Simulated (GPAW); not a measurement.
# Near-edge structure at the N K edge of wurtzite (AlN)₁₋ₓ(InN)ₓ at x = 0, part 2 of 3

Aim: the N K edge in wurtzite (AlN)₁₋ₓ(InN)ₓ at x = 0, one member of a composition series.

GPAW 26.7.0; X-ray absorption from dipole matrix elements to empty bands, plane-wave PAW LDA.

So far. Step 3 (The field without a hole): The mesh shows a gap of 4.16 eV. The excited electron is kept all the same, so that all members of the series, with or without a gap, are treated alike.

## 5. Spectrum with XCH, N atom 2

The holes are 5.0 Å apart. In GPAW the data set carries the hole's charge, so charge=0 means a charged cell and charge=-1 a neutral one. The excited electron is kept in the cell, where it fills the lowest empty states and screens the hole. After the field has converged, empty bands are computed with the density fixed and the dipole matrix elements are summed.

The absorber has 3 Al at 1.89 Å and 1 Al at 1.90 Å (tetrahedral).

Input file xas.py:

```python
import numpy as np
from ase import Atoms
from ase.parallel import parprint, paropen
from gpaw import GPAW, PW, FermiDirac, Mixer, MixerDif, setup_paths
from gpaw.test import gen
setup_paths.insert(0, '.')
gen('N', name='fch1s', xcname='LDA', corehole=(1, 0, 1), write_xml=True)
from gpaw.mpi import world
world.barrier()

atoms = Atoms('AlNAlNAlNAlNAlNAlNAlNAlN',
    cell=[[6.224, 0, 0],
     [0, 5.390142, 0],
     [0, 0, 4.982]],
    scaled_positions=[[0, 0.9999632, 0.0009048],
     [0, 0.3331413, 0.118979],
     [0, 0.3333323, 0.5008833],
     [0, 0.9999946, 0.6190664],
     [0.249999, 0.4999673, 0.0009026],
     [0.250012, 0.8331349, 0.1189792],
     [0.2499991, 0.8333282, 0.5008819],
     [0.2500119, 0.4999973, 0.6190686],
     [0.5, 0.9999691, 0.0009008],
     [0.5, 0.333138, 0.1189803],
     [0.5, 0.3333264, 0.5008793],
     [0.5, 0.9999981, 0.6190675],
     [0.750001, 0.4999673, 0.0009026],
     [0.749988, 0.8331349, 0.1189792],
     [0.7500009, 0.8333282, 0.5008819],
     [0.7499881, 0.4999973, 0.6190686]],
    pbc=True)
atoms.calc = calc = GPAW(legacy_gpaw=True, mode=PW(500, force_complex_dtype=True), xc='LDA', setups={1: 'fch1s'},
    kpts={'size': (3, 3, 3), 'gamma': True}, occupations=FermiDirac(0.04),
    charge=-1, mixer=Mixer(0.1, 5, 50), maxiter=150,
    convergence={'density': 0.0001, 'eigenstates': 1e-6}, txt='scf.txt')
energy = atoms.get_potential_energy() + calc.get_reference_energy()
ef = calc.get_fermi_level()
out = dict(energy=energy, fermi=ef, forces=atoms.get_forces().tolist())
parprint(f'all-electron energy {energy:.4f} eV, Fermi level {ef:.4f} eV')
ev = np.array([[calc.get_eigenvalues(k, s) for k in range(len(calc.get_ibz_k_points()))] for s in range(calc.get_number_of_spins())])
out['homo'], out['lumo'], out['counts'] = ev[ev < ef].max(), ev[ev > ef].min(), sorted(set((ev < ef).sum((0, 2)).tolist()))
out['filled'] = (ev[:, 0] < ef).sum(1).tolist()

from ase.units import Ha
from gpaw.xas import dipole_matrix_elements
nb = int(calc.get_number_of_electrons() / 2) + 87
top, nb = nb, nb + 8 + nb // 12
nscf = calc.fixed_density(kpts={'size': (4, 4, 4), 'gamma': True}, nbands=nb,
    convergence={'bands': top, 'eigenstates': 5e-3}, maxiter=60, txt='nscf.txt')
cell = atoms.cell.array
ops = [cell.T @ U.T @ np.linalg.inv(cell.T) for U in nscf.wfs.kd.symmetry.op_scc]
filled = [32]  # bands filled in the ground state, by spin
E = np.arange(-6, 30, 0.1)
fwhm = np.interp(E, [4, 25], [0.9, 3.5])
Y, X, zero, highest = 0, 0, 1e9, 1e9
for spin in range(nscf.get_number_of_spins()):
    wfs = nscf.wfs
    mine = wfs.bd.get_slice()  # this rank's bands
    A = dipole_matrix_elements(wfs.setups[1])
    eps = np.zeros((wfs.kd.nibzkpts, nb))
    d = np.zeros((3, A.shape[1], wfs.kd.nibzkpts, nb), complex)
    for kpt in wfs.kpt_u:
        if kpt.s == spin and 1 in kpt.P_ani:
            eps[kpt.k, mine] = kpt.eps_n * Ha
            d[:, :, kpt.k, mine] = (kpt.weight * wfs.nspins / 2) ** 0.5 * np.inner(A, kpt.P_ani[1])
    world.sum(eps)
    world.sum(d)
    T = np.einsum('amkn,bmkn->abkn', d, d.conj()).real
    T = sum(np.einsum('ai,ijkn,bj->abkn', R, T, R) for R in ops) / len(ops)
    empty = np.ones_like(eps, bool) & (np.arange(nb) >= filled[spin])
    zero, highest = min(zero, eps[empty].min()), min(highest, eps[:, top - 1].min())
    lines = [(eps, T, empty)] if spin == 0 else lines + [(eps, T, empty)]
for eps, T, empty in lines:
    f = np.einsum('aakn->akn', T).reshape(3, -1)
    x = eps.ravel() - zero
    w = np.interp(x, E, fwhm) / 2.35482
    g = np.exp(-0.5 * ((E[:, None] - x) / w) ** 2) / (w * (2 * np.pi) ** 0.5)
    Y = Y + (f * empty.ravel()) @ g.T
    X = X + (f * ~empty.ravel()) @ g.T
out.update(E=E.round(2).tolist(), xas=Y.tolist(), xes=X.tolist(), zero=zero, valid=highest - zero, nk=len(eps), nb=nb)
for i in range(0, len(E), 10):
    parprint(f'{E[i]:7.2f}', *(f'{v:10.3e}' for v in Y[:, i]))
import json
with paropen('out.json', 'w') as f:
    json.dump(out, f)
```

On the command line:

```sh
OMP_NUM_THREADS=1 mpirun -n 4 gpaw python xas.py
```

Numbers of over 12 decimals in the logs are rounded to 6 here.

What it wrote:

```text
Input parameters:
  charge: -1
  convergence: {density: 0.0001,
                eigenstates: 1e-06}
  kpts: {gamma: True,
         size: (3, 3, 3)}
  maxiter: 150
  mixer: {backend: pulay,
          beta: 0.1,
          method: separate,
          nmaxold: 5,
          weight: 50}
  mode: {ecut: 500.0,
         force_complex_dtype: True,
         name: pw}
  occupations: {fixmagmom: False,
                name: fermi-dirac,
                width: 0.04}
  setups: {1: fch1s}

Initialize ...

[... PAW data sets ...]

Reference energy: -63977.625760  # eV

Spin-paired calculation

[... convergence settings ...]
Symmetries present (total): 2
  [... symmetry matrices ...]

27 k-points: 3 x 3 x 3 Monkhorst-Pack grid
10 k-points in the irreducible part of the Brillouin zone
       k-points in crystal coordinates                weights
   0:     0.00000000    0.00000000    0.00000000          1/27
   1:     0.00000000    0.00000000    0.33333333          2/27
   2:     0.00000000    0.33333333   -0.33333333          2/27
   3:     0.00000000    0.33333333    0.00000000          2/27
   4:     0.00000000    0.33333333    0.33333333          2/27
   5:     0.33333333    0.00000000    0.00000000          2/27
   6:     0.33333333    0.00000000    0.33333333          4/27
   7:     0.33333333    0.33333333   -0.33333333          4/27
   8:     0.33333333    0.33333333    0.00000000          4/27
   9:     0.33333333    0.33333333    0.33333333          4/27

Wave functions: Plane wave expansion
  Cutoff energy: 500.000 eV
  Number of coefficients (min, max): 4214, 4279
  Pulay-stress correction: 0.000000 eV/Ang^3 (de/decut=0.000000)
  Using FFTW library
  Wavefunction extrapolation:
    Improved wavefunction reuse through dual PAW basis

Occupation numbers: Fermi-Dirac:
  width: 0.0400  # eV

Eigensolver
   Davidson(niter=2)

Densities:
  Coarse grid: 35*28*27 grid
  Fine grid: 70*56*54 grid
  Total Charge: 0.000000

Density mixing:
  Method: separate
  Backend: pulay
  Linear mixing parameter: 0.1
  old densities: 5
  Width of damping distribution: 1.1
  Damping of long wavelength oscillations: 50

[... Hamiltonian set-up ...]
Number of atoms: 16
Number of atomic orbitals: 64
Number of bands in calculation: 43
Number of valence electrons: 65
Bands to converge: occupied

... initialized

Initializing position-dependent things.

Density initialized from atomic densities
Creating initial wave functions:
  43 bands from LCAO basis set

Positions:
   0 Al     0.000000    5.389944    0.004508    ( 0.0000,  0.0000,  0.0000)
   1 N      0.000000    1.795679    0.592753    ( 0.0000,  0.0000,  0.0000)
   2 Al     0.000000    1.796708    2.495401    ( 0.0000,  0.0000,  0.0000)
   3 N      0.000000    5.390113    3.084189    ( 0.0000,  0.0000,  0.0000)
   4 Al     1.555994    2.694895    0.004497    ( 0.0000,  0.0000,  0.0000)
   5 N      1.556075    4.490715    0.592754    ( 0.0000,  0.0000,  0.0000)
   6 Al     1.555994    4.491757    2.495394    ( 0.0000,  0.0000,  0.0000)
[...]
13 N      4.667925    4.490715    0.592754    ( 0.0000,  0.0000,  0.0000)
  14 Al     4.668006    4.491757    2.495394    ( 0.0000,  0.0000,  0.0000)
  15 N      4.667926    2.695056    3.084200    ( 0.0000,  0.0000,  0.0000)

Unit cell:
           periodic     x           y           z      points  spacing
  1. axis:    yes    6.224000    0.000000    0.000000    35     0.1778
  2. axis:    yes    0.000000    5.390142    0.000000    28     0.1925
  3. axis:    yes    0.000000    0.000000    4.982000    27     0.1845

  Lengths:   6.224000   5.390142   4.982000
  Angles:   90.000000  90.000000  90.000000

Effective grid spacing dv^(1/3) = 0.1849

iter:   1  -156.830046
iter:   2  -149.082410   -1.10  -0.61
iter:   3  -139.870300   -0.47  -0.70
iter:   4  -139.731664   -2.09  -1.08
iter:   5  -139.599760   -2.26  -1.19
iter:   6  -139.592185   -1.89  -1.81
iter:   7  -139.500712   -2.49  -1.80
iter:   8  -139.501827   -3.29  -2.35
iter:   9  -139.500414c  -3.32  -2.52
iter:  10  -139.497976c  -4.08  -2.49
iter:  11  -139.498344c  -4.23  -3.04
iter:  12  -139.497855c  -4.77  -3.01
iter:  13  -139.497848c  -5.99  -3.66
iter:  14  -139.497853c  -6.02c -3.75
iter:  15  -139.497842c  -6.75c -3.89
iter:  16  -139.497841c  -6.32c -4.19c

Converged after 16 iterations.

Dipole moment: (-0.000000, 4.320484, -7.201379) |e|*Ang

Energy contributions relative to reference atoms: (reference = -63977.625760)

Kinetic:       +125.058882
Potential:     -106.180910
External:        +0.000000
XC:            -157.724431
Entropy (-ST):   -0.013283
Local:           -0.644740
SIC:             +0.000000
--------------------------
Free energy:   -139.504483
Extrapolated:  -139.497841

Showing only first 2 kpts
 Kpt  Band  Eigenvalues  Occupancy
  0    30      5.68925    2.00000
  0    31      5.78034    2.00000
  0    32      9.62231    2.00000
  0    33     11.37917    0.00001

  1    30      5.54154    2.00000
  1    31      5.56822    2.00000
  1    32     10.48674    1.99987
[...]
Fermi level: 10.87329

No gap
No difference between direct/indirect transitions

Forces in eV/Ang:
  0 Al    0.00000   -1.19415   -0.51531
  1 N     0.00000   -0.08729    0.37867
  2 Al    0.00000    0.07537    1.10691
  3 N     0.00000    0.39714   -0.08344
  4 Al    1.05611    0.59800   -0.51499
  5 N    -0.38608    0.05667    0.09075
  6 Al    0.23674    0.04112    0.01193
[...]
13 N     0.38608    0.05667    0.09075
 14 Al   -0.23674    0.04112    0.01193
 15 N     0.37120   -0.19104   -0.00403
Scalar-relativistic atomic LDA calculation for N (Nitrogen, Z=7)
Core hole in 1s state (1s occupation: 1.0)
300 radial gridpoints.
|------------------------------------------------|
|------------------------------------------------|
[... the atom generator's iteration count ...]

Energy contributions:
-------------------------
Kinetic:      +38.530757
XC:            -4.452581
Potential:    -72.816894
-------------------------
Total:        -38.738717

state      eigenvalue         ekin         rmax
-----------------------------------------------
1s^1.0 :   -16.643762    23.347388        0.145
2s^2.0 :    -1.332146     3.154276        0.915
2p^3.0 :    -0.925852     2.958273        0.782
-----------------------------------------------
(units: Bohr and Hartree)

Generating PAW setup
Kinetic energy of the core from tauc = 23.362075
Cutoffs:
rc(s)=1.140
rc(p)=1.000
rc(d)=1.090
rc(vbar)=1.120
rc(comp)=1.090
rc(nct)=1.140

Kinetic energy of the core states: 23.347388
Charge: 1.0
Core electrons: 1.0
Valence electrons: 5.0
Pseudo-core charge: 0.003881
Shape function alpha=8.417
Pseudo-electron charge 4.904142
state    eigenvalue         norm
--------------------------------
2s(2) :    -1.332146     1.098259
*s    :    -0.332146
2p(3) :    -0.925852     0.901248
*p    :     0.074148
*d    :     0.000000
--------------------------------

Diagonalizing with gridspacing h=0.050

state   all-electron     PAW
-------------------------------
2s:      -1.332146    -1.333594
2p:      -0.925852    -0.929974
*d:                   -0.063788
*f:                   -0.013854
-------------------------------
all-electron energy -64117.1236 eV, Fermi level 10.8733 eV
[...]
27.00  9.669e-05  9.691e-05  9.641e-05
  28.00  1.023e-04  9.892e-05  9.243e-05
  29.00  9.293e-05  8.833e-05  7.734e-05
```

Run time: 80 s. Hardware: 4 MPI ranks of Arm Neoverse V2, shared host; peak memory 0.38 GiB.

The N K spectrum, N atom 2, excited-electron core hole (neutral cell) (energy from the bottom of the conduction band, which holds the excited electron; intensity scaled to a mean of 1 over the first 20 eV; polarised curves are means over the symmetry-equivalent atoms):

| E (eV) | isotropic | ε ⊥ c | ε ∥ c |
| --- | --- | --- | --- |
| -2.0 | 0.00 | 0.00 | 0.00 |
| -1.4 | 0.00 | 0.00 | 0.00 |
| -0.8 | 0.00 | 0.00 | 0.00 |
| -0.2 | 0.00 | 0.00 | 0.00 |
| 0.4 | 0.04 | 0.04 | 0.03 |
| 1.0 | 0.29 | 0.27 | 0.33 |
| 1.6 | 1.17 | 1.10 | 1.29 |
| 2.2 | 1.88 | 1.86 | 1.92 |
| 2.8 | 1.67 | 1.59 | 1.84 |
| 3.4 | 1.39 | 1.41 | 1.37 |
| 4.0 | 1.55 | 1.78 | 1.10 |
| 4.6 | 2.22 | 2.52 | 1.64 |
| 5.2 | 2.12 | 2.17 | 2.04 |
| 5.8 | 1.62 | 1.57 | 1.71 |
| 6.4 | 1.70 | 1.52 | 2.05 |
| 7.0 | 2.09 | 1.84 | 2.58 |
| 7.6 | 1.75 | 1.58 | 2.08 |
| 8.2 | 1.14 | 1.12 | 1.18 |
| 8.8 | 0.76 | 0.87 | 0.53 |
| 9.4 | 0.60 | 0.74 | 0.31 |
| 10.0 | 0.60 | 0.73 | 0.35 |
| 10.6 | 0.67 | 0.76 | 0.51 |
| 11.2 | 0.67 | 0.67 | 0.66 |
| 11.8 | 0.58 | 0.53 | 0.68 |
| 12.4 | 0.45 | 0.40 | 0.56 |
| 13.0 | 0.37 | 0.33 | 0.46 |
| 13.6 | 0.39 | 0.36 | 0.45 |
| 14.2 | 0.45 | 0.44 | 0.47 |
| 14.8 | 0.48 | 0.48 | 0.48 |
| 15.4 | 0.49 | 0.49 | 0.51 |
| 16.0 | 0.53 | 0.50 | 0.58 |
| 16.6 | 0.61 | 0.57 | 0.70 |
| 17.2 | 0.75 | 0.71 | 0.82 |
| 17.8 | 0.89 | 0.87 | 0.91 |
| 18.4 | 0.99 | 1.01 | 0.96 |
| 19.0 | 1.06 | 1.11 | 0.97 |
| 19.6 | 1.10 | 1.16 | 0.98 |
| 20.2 | 1.13 | 1.20 | 0.99 |
| 20.8 | 1.14 | 1.22 | 1.00 |
| 21.4 | 1.12 | 1.18 | 1.01 |
| 22.0 | 1.06 | 1.09 | 1.01 |
| 22.6 | 0.97 | 0.96 | 0.99 |
| 23.2 | 0.86 | 0.81 | 0.95 |
| 23.8 | 0.75 | 0.68 | 0.88 |

Main maxima below 23 eV (height): 2.3 eV (1.89), 4.8 eV (2.32), 7.0 eV (2.09), 10.9 eV (0.68) and 20.8 eV (1.14). A K edge sees empty p states on the absorber.

The total-energy difference is 403.58 eV. One term is added: -7.76 eV, since the hole is spin-paired here and a spin-polarised one costs that much less in the free atom (computed apart). The photon energy is then 395.82 eV. The functional leaves an error in such absolute values: in the free atom LDA prices this hole 3.5 eV below PBE (computed apart), and PBE is itself good to a few eV.

## 6. Cell without a hole, the energy reference

The absorbing element, whose data set is made anew, changes for the next run, so it gets a reference energy of its own.

Input file scf.py:

```python
import numpy as np
from ase import Atoms
from ase.parallel import parprint, paropen
from gpaw import GPAW, PW, FermiDirac, Mixer, MixerDif, setup_paths
from gpaw.test import gen
setup_paths.insert(0, '.')
gen('Al', name='nch1s', xcname='LDA', corehole=(1, 0, 0), write_xml=True)
from gpaw.mpi import world
world.barrier()

atoms = Atoms('AlNAlNAlNAlNAlNAlNAlNAlN',
    cell=[[6.224, 0, 0],
     [0, 5.390142, 0],
     [0, 0, 4.982]],
    scaled_positions=[[0, 0.9999632, 0.0009048],
     [0, 0.3331413, 0.118979],
     [0, 0.3333323, 0.5008833],
     [0, 0.9999946, 0.6190664],
     [0.249999, 0.4999673, 0.0009026],
     [0.250012, 0.8331349, 0.1189792],
     [0.2499991, 0.8333282, 0.5008819],
     [0.2500119, 0.4999973, 0.6190686],
     [0.5, 0.9999691, 0.0009008],
     [0.5, 0.333138, 0.1189803],
     [0.5, 0.3333264, 0.5008793],
     [0.5, 0.9999981, 0.6190675],
     [0.750001, 0.4999673, 0.0009026],
     [0.749988, 0.8331349, 0.1189792],
     [0.7500009, 0.8333282, 0.5008819],
     [0.7499881, 0.4999973, 0.6190686]],
    pbc=True)
atoms.calc = calc = GPAW(legacy_gpaw=True, mode=PW(500, force_complex_dtype=True), xc='LDA', setups={0: 'nch1s'},
    kpts={'size': (3, 3, 3), 'gamma': True}, occupations=FermiDirac(0.02),
    charge=0, mixer=Mixer(0.1, 5, 50), maxiter=150,
    convergence={'density': 0.0001, 'eigenstates': 1e-6}, txt='scf.txt')
energy = atoms.get_potential_energy() + calc.get_reference_energy()
ef = calc.get_fermi_level()
out = dict(energy=energy, fermi=ef, forces=atoms.get_forces().tolist())
parprint(f'all-electron energy {energy:.4f} eV, Fermi level {ef:.4f} eV')
ev = np.array([[calc.get_eigenvalues(k, s) for k in range(len(calc.get_ibz_k_points()))] for s in range(calc.get_number_of_spins())])
out['homo'], out['lumo'], out['counts'] = ev[ev < ef].max(), ev[ev > ef].min(), sorted(set((ev < ef).sum((0, 2)).tolist()))
out['filled'] = (ev[:, 0] < ef).sum(1).tolist()
import json
with paropen('out.json', 'w') as f:
    json.dump(out, f)
```

On the command line:

```sh
OMP_NUM_THREADS=1 mpirun -n 4 gpaw python scf.py
```

What it wrote:

```text
Input parameters:
  convergence: {density: 0.0001,
                eigenstates: 1e-06}
  kpts: {gamma: True,
         size: (3, 3, 3)}
  maxiter: 150
  mixer: {backend: pulay,
          beta: 0.1,
          method: separate,
          nmaxold: 5,
          weight: 50}
  mode: {ecut: 500.0,
         force_complex_dtype: True,
         name: pw}
  occupations: {fixmagmom: False,
                name: fermi-dirac,
[...]
--------------------------------
3s(2) :    -0.287726     1.053448
*s    :     0.712274
3p(1) :    -0.102289     0.999482
*p    :     0.897711
*d    :     0.000000
--------------------------------

Diagonalizing with gridspacing h=0.050

state   all-electron     PAW
-------------------------------
3s:      -0.287726    -0.287811
3p:      -0.102289    -0.102345
*d:                    0.027274
*f:                    0.064816
-------------------------------
all-electron energy -64520.7086 eV, Fermi level 6.7168 eV
[key lines of the parts left out:]
Converged after 12 iterations.
Dipole moment: (-0.000000, 4.447401, -6.921000) |e|*Ang
Free energy:   -126.342558
Fermi level: 6.71681
```

Run time: 11 s. Hardware: 4 MPI ranks; peak memory 0.23 GiB; 45 s of CPU time.

Reference energy: -64520.709 eV with the cores included.

(Continued in part 3 of 3.)

[Banner, clock and machine lines of the logs are left out without a mark of their own.]

[Logs are printed without paths, hosts, clocks, repeated set-up lines and the standing remarks that a program may print on its own settings, such as how far it seeks lower states.]

[Hosts, paths, dates, database ids (printed as entryN), source tags and the programs' standing remarks are cut or masked in the printed files.]

[Lists of maxima count a maximum above −3 eV only where it reaches 4 % of the highest in the window and stands out from its surroundings by 2 % of it (1.5 % where it reaches 55 %); shoulders and weaker maxima are passed over, and of the rest the first, up to two pre-edge ones and the few strongest are named.]
